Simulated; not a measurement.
# One crystal, many levels of theory: InS (GaSe type monolayer), part 2 of 2

Wanted: a ladder of band gaps for InS (GaSe type monolayer), from density functionals to G0W0.

Density functionals, hybrids and G0W0, plane waves, PAW. Known limits of the many-body steps: finite bands, screening cutoff and k mesh; no spin-orbit coupling in G0W0; d shells not analysed; screening cutoff under 40 eV in some runs.

So far. Step 3 (PBE+SOC on the 6×6×1 mesh): Over mesh and listed points the gap is 1.854 eV, from k = (0.100, 0.100, 0.000) to k = Γ. The least direct gap found is 1.940 eV, at k = Γ. On the 6×6×1 mesh alone the same run gives 1.859 eV, so that mesh misses an edge of PBE+SOC: 1.859 − 1.854 = +0.005 eV. PBE+SOC against PBE: 1.854 − 1.854 = +0.000 eV, with the same mesh, set of files (read in its fully relativistic form for the spin-orbit run) and cutoff, and both edges at the same k points.

### Step 5. G0W0@PBE, 6×6×1 mesh, 404 empty bands, screening to 55 eV, PAW set soft_1 files

G0W0 replaces the xc potential by a self-energy built once from the orbitals of the start. Levels are corrected in the window of bands that the input names, at points of the mesh.

This step: G0W0 on PBE, plane waves, PAW; PAW set soft_1.

Contents of input.yaml:

```yaml
crystal:
  lattice:
    - [3.8746893249, 0.0, 0.0]
    - [-1.9373446625, 3.3555793872, 0.0]
    - [0.0, 0.0, 33.6]
  atoms:
    - { symbol: In, position: [0.3333333333, 0.6666666667, 0.5416468943] }
    - { symbol: In, position: [0.3333333333, 0.6666666667, 0.4583531057] }
    - { symbol: S, position: [0.6666666667, 0.3333333333, 0.5771881512] }
    - { symbol: S, position: [0.6666666667, 0.3333333333, 0.4228118488] }
  periodic: [true, true, false]
kpoints:
  mp_grid: { grid: [6, 6, 1] }
hamiltonian:
  xc: pbe
  pseudopotentials: { kind: paw, paw: { folder: soft_1 } }
scf:
  occupations: { method: fixed }
  convergence: { dr2_threshold: 1.0e-10 }
gw:
  n_empty_bands: 404
  ecut_chi: 55.0
  qp_bands: [v2, c2]
  qp_kpoints: band_edges
  screening: { model: contour_deformation }
```

Started as:

```console
$ dft run input.yaml --threads 8 --pin off --max-ram 17510MiB --backend cpu --events-out ev --progress --plain --runs-dir out
```

Numbers of over 12 decimals in the logs are rounded to 6 here.

The log of the run:

```text
[...]
Crystal: 4 atoms, lattice volume = 436.861 Å³
Basis set: ecut = 420 eV, 8657 PW (Γ)
Bands: 23, of which v1, the nominal top of the filled ones, is band 19 counted from 1 (18 counted from 0)
Symmetry: 12 space group operations
[...]
k-points: 7 of 36 (time reversal used)
[...]
1    21     -2.4524    -7.4734    -3.6264   -11.8409  0.7764    -1.6984    -1.7113  root
[...]
6    18     -7.7791   -17.6217     2.6559   -14.3444  0.7091    -8.4152    -8.4006  root
     6    19     -7.2946   -15.1387     1.3714   -13.0699  0.7598    -8.0027    -7.9920  root
     6    20     -3.6757    -7.2372    -3.0067   -10.7410  0.7812    -3.1739    -3.1786  root
     6    21     -2.8666   -10.4528    -3.5359   -15.0048  0.7658    -1.8257    -1.8505  root
[key lines of the parts left out:]
SCF converged after 11 iterations
Free energy (F): -13002.066605 eV
Fermi energy:    -6.407394 eV
```

It took 68 s on 8 threads of INTEL XEON PLATINUM 8581C at 2.10GHz (Emerald Rapids), shared host; peak memory 7.3 GiB; 8.1 min of CPU time.

Numbers from this step:

```
bands summed                                    : 423
plane waves in the screening matrix             : 419
G0W0 gap over the corrected points              : 3.187 eV
k of the valence top                            : 0, 0.1667, 0
k of the conduction bottom                      : 0, 0, 0
starting gap on the mesh                        : 1.857 eV
Z at the valence top                            : 0.7478
Z at the conduction bottom                      : 0.7794
least direct G0W0 gap over the corrected points : 3.281 eV
```

Over all 7 irreducible mesh points the G0W0 gap is 3.187 eV, from k = (0.000, 0.167, 0.000) to k = Γ. The PBE gap of this run on the mesh is 1.857 eV. The two states that bound the G0W0 gap lie that far apart at the start, so the correction of the gap is 3.187 − 1.857 = +1.330 eV.

### Step 6. Gap and time by level

Each gap is the least one over the points named; times are wall times on shared hosts, not benchmarks. A G0W0 time includes the run's own self-consistent start. Runs with listed points see these and the mesh alone, so an edge that moves elsewhere is missed. Rows marked * are further runs, not shown as steps, whose inputs differ from the G0W0 step on the same start in the columns given; solver thresholds can differ too.

```csv
level,mesh,"files, cutoff","bands summed, screening",points,gap (eV),valence top,conduction bottom,least direct gap (eV),time
PBE,6×6×1,"soft_1 PAW, 420 eV",-,mesh and path,1.854,"(0.100, 0.100, 0.000)",Γ,1.942,2.2 s
PBE+SOC,6×6×1,"soft_1 PAW, 420 eV",-,mesh and listed points,1.854,"(0.100, 0.100, 0.000)",Γ,1.940,6.1 s
HSE06,3×3×1,"soft_1 PAW, 420 eV",-,mesh and listed points,2.731,"(0.100, 0.100, 0.000)",Γ,2.801,15 s
G0W0@PBE*,6×6×1,"soft_1 PAW, 420 eV","182, 30 eV",all 7 irreducible mesh points,3.197,"(0.000, 0.167, 0.000)",Γ,3.312,18 s
G0W0@PBE,6×6×1,"soft_1 PAW, 420 eV","423, 55 eV",all 7 irreducible mesh points,3.187,"(0.000, 0.167, 0.000)",Γ,3.281,68 s
```

### Step 7. What came out

| Item | Value |
| --- | --- |
| PBE, over mesh and path | 1.854 eV |
| PBE+SOC, over mesh and listed points | 1.854 eV |
| HSE06, over mesh and listed points | 2.731 eV |
| G0W0@PBE (423 bands, 6×6×1), over all 7 irreducible mesh points | 3.187 eV |
| known limits | finite bands, screening cutoff and k mesh; no spin-orbit coupling in G0W0; d shells not analysed; screening cutoff under 40 eV in some runs |

The rows run from 1.854 eV (PBE+SOC) to 3.197 eV (G0W0@PBE (182 bands, 6×6×1)). They differ in mesh, bands and screening cutoff of G0W0 and the points over which the gap was sought as well as in level, so only pairs that share these are like for like. PBE+SOC against PBE: 1.854 − 1.854 = +0.000 eV, with the same mesh, set of files (read in its fully relativistic form for the spin-orbit run) and cutoff, and both edges at the same k points. The spin-orbit run sees mesh and listed points alone, so its gap is an upper bound: the coupling can move an edge off these points, the more so as this crystal has no centre of inversion, and the change over the zone, its sign included where it is small, is not known. G0W0@PBE (423 bands, 6×6×1) moves the gap of its own start on the mesh by 3.187 − 1.857 = +1.330 eV, between the same two levels. Over mesh and path, PBE puts the valence top at k = (0.100, 0.100, 0.000), where no G0W0 correction was computed. The G0W0 gap over the whole zone is therefore not known from this run; at its settings it can only be equal to or under the 3.187 eV found, and no correction is carried over from another point. For the start itself the gap is 1.854 eV over mesh and path and 1.857 eV on the mesh of the G0W0 run. What spin-orbit coupling does to the G0W0 levels was not computed, so no sum with the G0W0 gap is formed. For G0W0@PBE: from 182 bands and 30 eV to 423 bands and 55 eV the gap moves by 3.187 − 3.197 = −0.010 eV; bands and screening cutoff rise together, so their parts are not told apart. Two runs can't test a law of convergence, so the limit is not known. The G0W0 runs are scalar-relativistic. One-shot GW is known to converge slowly in bands for compounds with shallow d shells. The cell holds In; the filling of the d shell and its place against the gap were not analysed here. No pair of G0W0 runs that differ in the mesh alone is shown (6×6×1 is a supercell whose nearest images lie 23 Å apart), so the error from the mesh is not known here. G0W0 is shown with one set of atomic data (soft_1 PAW), so the error from the files is not known here. A screening cutoff under 40 eV is crude: G0W0@PBE with 182 bands at 30 eV.

[Paths, hosts, dates, memory and timing lines, banners, echoed tables and standing remarks are left out of the program output.]

[Logs are printed without paths, hosts, clocks, repeated set-up lines and the standing remarks that a program may print on its own settings, such as how far it seeks lower states.]

[Runs of the session that timed out or met a known fault of the program may be left out.]

[Cells called generated may have been cut or substituted from an entry of the Crystallography Open Database or the Materials Project.]

[Hosts, paths, dates, database ids (printed as entryN), source tags and the programs' standing remarks are cut or masked in the printed files.]
